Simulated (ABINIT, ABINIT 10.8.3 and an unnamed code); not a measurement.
# CdS (Hawleyite): Bethe-Salpeter spectra with ABINIT

Wanted: excitons and ε₂ of CdS (Hawleyite), with cost.

Calculated with ABINIT 10.8.3 and the unnamed code; PBE and many-body steps on it, plane waves.

This is a report of a sequence of runs, with most program output left out.

## (1) Set-up

The structure is cubic, space group F-43m (No. 216). The conventional cell has a = 5.833 Å, b = 5.833 Å, c = 5.833 Å, α = 90.00°, β = 90.00°, γ = 90.00°. Nearest to Cd lie 4 S at 2.53 Å. Nearest to S lie 4 Cd at 2.53 Å. Farther neighbours and most contacts between anions are not listed.

The cell and positions come from the Crystallography Open Database and are kept as given unless a step says otherwise.

## (2) Empty states on the mesh, 4×4×4 mesh, 51 bands

This step: ABINIT 10.8.3; DFT, PBE, plane waves, norm-conserving pseudopotentials.

The sums over transitions need many empty states on a uniform mesh; this step solves for them.

Contents of run.abi:

```
acell 3*1.0 Angstrom
rprim 
  -0.000000000000 2.916500000000 2.916500000000
  2.916500000000 -0.000000000000 2.916500000000
  2.916500000000 2.916500000000 -0.000000000000
ntypat 2
znucl 48 16
natom 2
typat 1 2
xred 
  0.000000000000 0.000000000000 0.000000000000
  0.250000000000 0.250000000000 0.250000000000
pp_dirpath "pseudos"
pseudos "Cd.upf, S.upf"
ecut 47
ngkpt 4 4 4
nshiftk 1
shiftk 0 0 0
kptopt 1
chksymbreak 0
iscf -2
irdden 1
istwfk *1
nband 51
nbdbuf 4
tolwfr 1e-09
nstep 60
prtvol 0
indata_prefix "in"
outdata_prefix "out"
tmpdata_prefix "tmp"
```

On the command line:

```
$ OMP_NUM_THREADS=1 mpirun -n 4 abinit run.abi > log
```

Hardware: 4 MPI ranks of Intel Xeon Platinum 8259CL at 2.50GHz (Skylake/Cascade Lake), shared host.

Numbers from this step:

```yaml
gap: 1.145 eV
k_of_the_valence_top: 0, 0, 0
k_of_the_conduction_bottom: 0, 0, 0
least_direct_gap: 1.145 eV
k_points_computed: 8
lowest_point_of_the_top_converged_band_above_the_valence_top: 38.48 eV
```

On this mesh the gap is 1.145 eV.

The density comes from a self-consistent run that is not shown.

## (3) Screening, 4×4×4 mesh, 47 bands, screening to 98 eV

The RPA dielectric matrix is built and inverted for each q.

This step: RPA screening on PBE, plane waves, norm-conserving pseudopotentials.

run.abi, as its differences from that of step 2:

```diff
@@ -20,10 +20,11 @@
 chksymbreak 0
-iscf -2
-irdden 1
 istwfk *1
-nband 51
-nbdbuf 4
-tolwfr 1e-09
-nstep 60
-prtvol 0
+occopt 1
+irdwfk 1
+optdriver 3
+nband 47
+ecuteps 3.6
+inclvkb 2
+awtr 1
+symchi 1
 indata_prefix "in"
```

Hardware: 4 MPI ranks.

Numbers from this step:

```
ε∞ with local fields, on this mesh, along the program's q direction : 11.04
the same without local fields                                       : 11.73
plasma frequency                                                    : 26.88 eV
plane waves in the screening matrix                                 : 113
```

Local fields lower ε∞ by 6 %. On a Γ-centred mesh this coarse the value itself is usually too large, while a short band sum pulls it down.

## (4) Self-energy, 4×4×4 mesh, 47 bands, screening to 98 eV

The self-energy is evaluated for the states that the input lists, and the levels follow from it, in one-shot runs by the linearised quasiparticle equation.

This step: G0W0 on PBE, plane waves, norm-conserving pseudopotentials.

run.abi, as its differences from that of step 3:

```diff
@@ -23,8 +23,15 @@
 irdwfk 1
-optdriver 3
+optdriver 4
 nband 47
+gwcalctyp 0
+ecutsigx 47
+symsigma 1
+nkptgw 1
+kptgw 
+  0.0000000000 0.0000000000 0.0000000000
+bdgw 
+  11 17
 ecuteps 3.6
-inclvkb 2
-awtr 1
-symchi 1
+irdscr 1
+ppmodel 1
 indata_prefix "in"
```

Numbers from this step:

```yaml
g0w0_gap_on_the_points_computed: 2.050 eV
starting_gap_on_the_mesh: 1.145 eV
k_of_the_valence_top: 0, 0, 0
k_of_the_conduction_bottom: 0, 0, 0
least_direct_g0w0_gap_on_the_computed_points: 2.050 eV
```

The gap on the mesh goes from 1.14 eV to 2.05 eV, a correction of +0.91 eV.

The gap opens by 0.905 eV; the next steps shift the empty bands rigidly by 0.905 eV.

## (5) Excitons

Light makes an electron and a hole together. The Bethe-Salpeter equation adds their screened attraction and their exchange, in a window of bands around the gap.

This step: Bethe-Salpeter equation on PBE with a scissors shift, plane waves, norm-conserving pseudopotentials.

run.abi, as its differences from that of step 4:

```diff
@@ -23,15 +23,17 @@
 irdwfk 1
-optdriver 4
-nband 47
-gwcalctyp 0
-ecutsigx 47
-symsigma 1
-nkptgw 1
-kptgw 
-  0.0000000000 0.0000000000 0.0000000000
-bdgw 
-  11 17
+optdriver 99
+bs_calctype 1
+mbpt_sciss 0.905 eV
+bs_loband 11
+nband 15
+bs_exchange_term 1
+bs_coulomb_term 11
+bs_coupling 0
+bs_algorithm 1
+bs_freq_mesh 0 8 0.05 eV
+zcut 0.15 eV
 ecuteps 3.6
+ecutwfn 23.5
+inclvkb 2
 irdscr 1
-ppmodel 1
 indata_prefix "in"
```

Hardware: 4 MPI ranks.

Numbers from this step:

| Item | Value |
| --- | --- |
| direct gap of the transition levels | 2.050 eV |
| transitions in the window | 384 |
| first strong exciton (over a fiftieth of the strongest listed) | 1.804 eV |
| lowest state | 1.804 eV |
| binding of the lowest state below the direct gap | 0.2462 eV |
| Coulomb term of one mesh cell | 0.2520 eV |

The binding is 0.98 times the screened Coulomb term of one mesh cell (0.25 eV), so it is not shown settled.

The lowest state lies at 1.804 eV, 0.246 eV under the direct gap.

Lines within 3 meV are set at the lowest of them, and the highest group, which the list may cut short, is left out. Exciton lines, with heights relative to the strongest:

| position (eV) | lines merged | oscillator strength, relative |
| --- | --- | --- |
| 1.804 | 2 | 100 |
| 1.808 | 1 | 50 |
| 3.723 | 1 | 41 |
| 3.731 | 2 | 77 |
| 3.832 | 3 | 0.0 |
| 3.849 | 2 | 0.0 |

The ε₂ has structure finer than the step of the table below, so its rows give means over 0.25 eV, whole bins alone (the curve runs from 0 to 7.95 eV). Peaks (eV: height): BSE 1.800: 23.1, 3.750: 18.3, 4.400: 6.35, 6.200: 12.3; no electron-hole interaction 2.050: 19.6, 4.100: 14.4, 4.650: 7.51, 6.450: 18.2; Kohn-Sham, no shift 1.150: 19.5, 3.200: 14.3, 3.750: 7.53, 5.550: 18.3, 7.450: 6.26.

Mean over the three Cartesian directions of q; broadening 0.15 eV; transition window only. Limits: finite bands, cutoff and mesh; no spin-orbit coupling; coarse k mesh; exciton not shown settled in the k mesh. The ε₂ by photon energy; means over each step:

| photon energy (eV) | BSE | no electron-hole interaction | Kohn-Sham, no shift |
| --- | --- | --- | --- |
| 0.25 | 0.104 | 0.0622 | 0.339 |
| 0.50 | 0.233 | 0.135 | 0.919 |
| 0.75 | 0.426 | 0.234 | 2.63 |
| 1.00 | 0.786 | 0.392 | 10.9 |
| 1.25 | 1.67 | 0.697 | 13.1 |
| 1.50 | 5.11 | 1.46 | 3.37 |
| 1.75 | 17.9 | 4.49 | 1.35 |
| 2.00 | 9.96 | 15.3 | 0.870 |
| 2.25 | 2.76 | 8.14 | 0.808 |
| 2.50 | 1.38 | 2.28 | 1.05 |
| 2.75 | 1.07 | 1.13 | 2.06 |
| 3.00 | 1.23 | 0.850 | 7.10 |
| 3.25 | 2.14 | 0.890 | 11.1 |
| 3.50 | 6.73 | 1.31 | 4.83 |
| 3.75 | 15.3 | 3.10 | 6.47 |
| 4.00 | 5.78 | 10.7 | 3.12 |
| 4.25 | 4.30 | 7.95 | 1.91 |
| 4.50 | 4.99 | 5.17 | 3.33 |
| 4.75 | 2.13 | 5.73 | 4.21 |
| 5.00 | 2.27 | 2.28 | 7.16 |
| 5.25 | 4.19 | 2.15 | 7.90 |
| 5.50 | 4.75 | 4.05 | 15.2 |
| 5.75 | 7.40 | 4.73 | 11.2 |
| 6.00 | 8.95 | 7.86 | 5.76 |
| 6.25 | 10.4 | 9.80 | 4.20 |
| 6.50 | 5.80 | 15.5 | 3.09 |
| 6.75 | 3.60 | 8.82 | 3.70 |
| 7.00 | 2.83 | 4.76 | 3.47 |
| 7.25 | 2.48 | 3.69 | 3.48 |
| 7.50 | 3.03 | 3.18 | 5.88 |
| 7.75 | 2.57 | 3.96 | 4.40 |

## (6) Triplet (no exchange term)

run.abi, as its differences from that of step 5:

```diff
@@ -28,3 +28,3 @@
 nband 15
-bs_exchange_term 1
+bs_exchange_term 0
 bs_coulomb_term 11
@@ -32,3 +32,3 @@
 bs_algorithm 1
-bs_freq_mesh 0 8 0.05 eV
+bs_freq_mesh 0 6 0.05 eV
 zcut 0.15 eV
```

The lowest triplet lies at 1.783 eV; without spin-orbit coupling triplets are dark, so no spectrum is read.

## (7) Beyond Tamm-Dancoff

run.abi, as its differences from that of step 6:

```diff
@@ -28,5 +28,5 @@
 nband 15
-bs_exchange_term 0
+bs_exchange_term 1
 bs_coulomb_term 11
-bs_coupling 0
+bs_coupling 1
 bs_algorithm 1
```

This step gave:

```
direct gap of the transition levels              : 2.050 eV
transitions in the window                        : 384
lowest state                                     : 1.8 eV
binding of the lowest state below the direct gap : 0.2500 eV
Coulomb term of one mesh cell                    : 0.2520 eV
```

The binding is 0.99 times the screened Coulomb term of one mesh cell (0.25 eV), so it is not shown settled.

The lowest state lies at 1.800 eV, 0.250 eV under the direct gap.

## (8) Dielectric constant by perturbation theory

This step: unnamed code; DFT, PBE, linear response to an electric field, plane waves, PAW.

ε∞ sets how strongly the crystal screens. Perturbation theory gives it with local fields and without a sum over empty bands.

Contents of input.yaml:

```yaml
crystal:
  lattice:
    - [0.0, 2.9165, 2.9165]
    - [2.9165, 0.0, 2.9165]
    - [2.9165, 2.9165, 0.0]
  atoms:
    - { symbol: Cd, position: [0.0, 0.0, 0.0] }
    - { symbol: S, position: [0.25, 0.25, 0.25] }
kpoints:
  mp_grid: { grid: [6, 6, 6] }
hamiltonian:
  xc: pbe
scf:
  occupations: { method: fixed }
dielectric: {}
```

On the command line:

```
$ dft run input.yaml --threads 4 --pin off --max-ram 7372MiB --backend cpu --events-out ev --progress --plain --runs-dir out
```

Run time: 9 s. Hardware: 4 threads; peak memory 0.56 GiB; 31 s of CPU time.

The field response gives a mean ε∞ of 6.15, which the model screening below takes as its input.

## (9) Model screening

This step: ABINIT 10.8.3; Bethe-Salpeter equation on PBE with a scissors shift, plane waves, norm-conserving pseudopotentials.

run.abi, as its differences from that of step 7:

```diff
@@ -29,6 +29,6 @@
 bs_exchange_term 1
-bs_coulomb_term 11
-bs_coupling 1
-bs_algorithm 1
-bs_freq_mesh 0 6 0.05 eV
+bs_coulomb_term 21
+bs_coupling 0
+bs_algorithm 2
+bs_freq_mesh 0 8 0.05 eV
 zcut 0.15 eV
@@ -37,3 +37,6 @@
 inclvkb 2
-irdscr 1
+mdf_epsinf 6.15
+irdden 1
+bs_haydock_niter 300
+bs_haydock_tol -0.02 0
 indata_prefix "in"
```

On the command line:

```
$ OMP_NUM_THREADS=1 mpirun -n 4 abinit run.abi > log
```

Hardware: 4 MPI ranks.

This step gave:

- direct gap of the transition levels: 2.050 eV
- transitions in the window: 384
- Coulomb term of one mesh cell: 0.4524 eV

The ε₂ has structure finer than the step of the table below, so its rows give means over 0.2 eV, whole bins alone (the curve runs from 0 to 7.95 eV). Peaks (eV: height): BSE 1.60: 22.0, 3.55: 17.6, 4.20: 6.83, 6.00: 13.2; no electron-hole interaction 2.05: 19.6, 4.10: 14.4, 4.65: 7.51, 6.45: 18.2; Kohn-Sham, no shift 1.15: 19.5, 3.20: 14.3, 3.75: 7.53, 5.55: 18.3, 7.45: 6.26.

Mean over the three Cartesian directions of q; broadening 0.15 eV; transition window only. Limits: finite bands, cutoff and mesh; no spin-orbit coupling; coarse k mesh; exciton not shown settled in the k mesh. The ε₂ by photon energy; means over each step:

| photon energy (eV) | BSE | no electron-hole interaction | Kohn-Sham, no shift |
| --- | --- | --- | --- |
| 0.2 | 0.108 | 0.0491 | 0.259 |
| 0.4 | 0.236 | 0.103 | 0.622 |
| 0.6 | 0.413 | 0.169 | 1.32 |
| 0.8 | 0.702 | 0.258 | 3.26 |
| 1.0 | 1.27 | 0.390 | 10.7 |
| 1.2 | 2.72 | 0.610 | 15.9 |
| 1.4 | 8.00 | 1.04 | 5.52 |
| 1.6 | 19.3 | 2.09 | 2.12 |
| 1.8 | 9.58 | 5.70 | 1.18 |
| 2.0 | 3.23 | 16.2 | 0.863 |
| 2.2 | 1.63 | 10.5 | 0.793 |
| 2.4 | 1.12 | 3.37 | 0.901 |
| 2.6 | 0.986 | 1.59 | 1.28 |
| 2.8 | 1.10 | 1.03 | 2.42 |
| 3.0 | 1.55 | 0.844 | 6.86 |
| 3.2 | 2.98 | 0.853 | 12.7 |
| 3.4 | 8.63 | 1.06 | 5.97 |
| 3.6 | 15.4 | 1.69 | 5.05 |
| 3.8 | 6.60 | 3.80 | 6.54 |
| 4.0 | 4.18 | 11.0 | 3.00 |
| 4.2 | 6.23 | 9.73 | 1.88 |
| 4.4 | 3.71 | 4.65 | 2.38 |
| 4.6 | 1.97 | 6.42 | 4.20 |
| 4.8 | 2.15 | 4.83 | 4.19 |
| 5.0 | 4.03 | 2.21 | 7.35 |
| 5.2 | 4.10 | 1.94 | 7.51 |
| 5.4 | 6.25 | 3.29 | 11.6 |
| 5.6 | 7.24 | 4.24 | 16.0 |
| 5.8 | 8.54 | 5.27 | 9.78 |
| 6.0 | 12.3 | 8.09 | 5.59 |
| 6.2 | 7.56 | 8.19 | 4.44 |
| 6.4 | 5.28 | 15.6 | 3.31 |
| 6.6 | 3.54 | 12.7 | 3.16 |
| 6.8 | 3.00 | 7.80 | 3.92 |
| 7.0 | 2.44 | 4.64 | 3.45 |
| 7.2 | 2.84 | 4.02 | 3.01 |
| 7.4 | 3.21 | 3.05 | 5.38 |
| 7.6 | 2.44 | 3.46 | 5.66 |
| 7.8 | 3.08 | 4.03 | 3.86 |

## (10) Empty states on the mesh, 6×6×6 mesh, 27 bands

This step: DFT, PBE, plane waves, norm-conserving pseudopotentials.

Contents of run.abi:

```
acell 3*1.0 Angstrom
rprim 
  -0.000000000000 2.916500000000 2.916500000000
  2.916500000000 -0.000000000000 2.916500000000
  2.916500000000 2.916500000000 -0.000000000000
ntypat 2
znucl 48 16
natom 2
typat 1 2
xred 
  0.000000000000 0.000000000000 0.000000000000
  0.250000000000 0.250000000000 0.250000000000
pp_dirpath "pseudos"
pseudos "Cd.upf, S.upf"
ecut 47
ngkpt 6 6 6
nshiftk 1
shiftk 0.11 0.21 0.31
kptopt 3
chksymbreak 0
iscf -2
irdden 1
istwfk *1
nband 27
nbdbuf 4
tolwfr 1e-09
nstep 60
prtvol 0
indata_prefix "in"
outdata_prefix "out"
tmpdata_prefix "tmp"
```

This step gave:

- gap: 1.340 eV
- k of the valence top: 0.0183, 0.035, 0.0517
- k of the conduction bottom: 0.0183, 0.035, 0.0517
- least direct gap: 1.340 eV
- k points computed: 216
- lowest point of the top converged band, above the valence top: 13.53 eV

On this mesh the gap is 1.340 eV.

## (11) Denser, shifted k mesh (6×6×6)

This step: Bethe-Salpeter equation on PBE with a scissors shift, plane waves, norm-conserving pseudopotentials.

run.abi, as its differences from that of step 10:

```diff
@@ -20,10 +20,23 @@
 chksymbreak 0
-iscf -2
+istwfk *1
+occopt 1
+irdwfk 1
+optdriver 99
+bs_calctype 1
+mbpt_sciss 0.905 eV
+bs_loband 11
+nband 15
+bs_exchange_term 1
+bs_coulomb_term 21
+bs_coupling 0
+bs_algorithm 2
+bs_freq_mesh 0 8 0.05 eV
+zcut 0.15 eV
+ecuteps 3
+ecutwfn 23.5
+inclvkb 2
+mdf_epsinf 6.15
 irdden 1
-istwfk *1
-nband 27
-nbdbuf 4
-tolwfr 1e-09
-nstep 60
-prtvol 0
+bs_haydock_niter 300
+bs_haydock_tol -0.02 0
 indata_prefix "in"
```

Numbers from this step:

| Quantity | Value |
| --- | --- |
| direct gap of the transition levels | 2.245 eV |
| transitions in the window | 1296 |
| Coulomb term of one mesh cell | 0.3016 eV |

[end of part 1 of 2]

[Paths, hosts, dates, memory and timing lines, banners, echoed tables and standing remarks are left out of the program output.]

[Logs are printed without paths, hosts, clocks, repeated set-up lines and the standing remarks that a program may print on its own settings, such as how far it seeks lower states.]

[Runs of the session that timed out or met a known fault of the program may be left out.]

[Hosts, paths, dates, database ids (printed as entryN), source tags and the programs' standing remarks are cut or masked in the printed files.]

[G0W0 gaps are taken among the corrected bands and points alone; a level outside them can change the order at an edge.]

[Where the unnamed code stands beside ABINIT at settings called matched, ABINIT's density can come from a denser mesh and the files from another edition; pairs whose starting gaps differed by over 0.03 eV were left out, so agreement reads better than it is.]
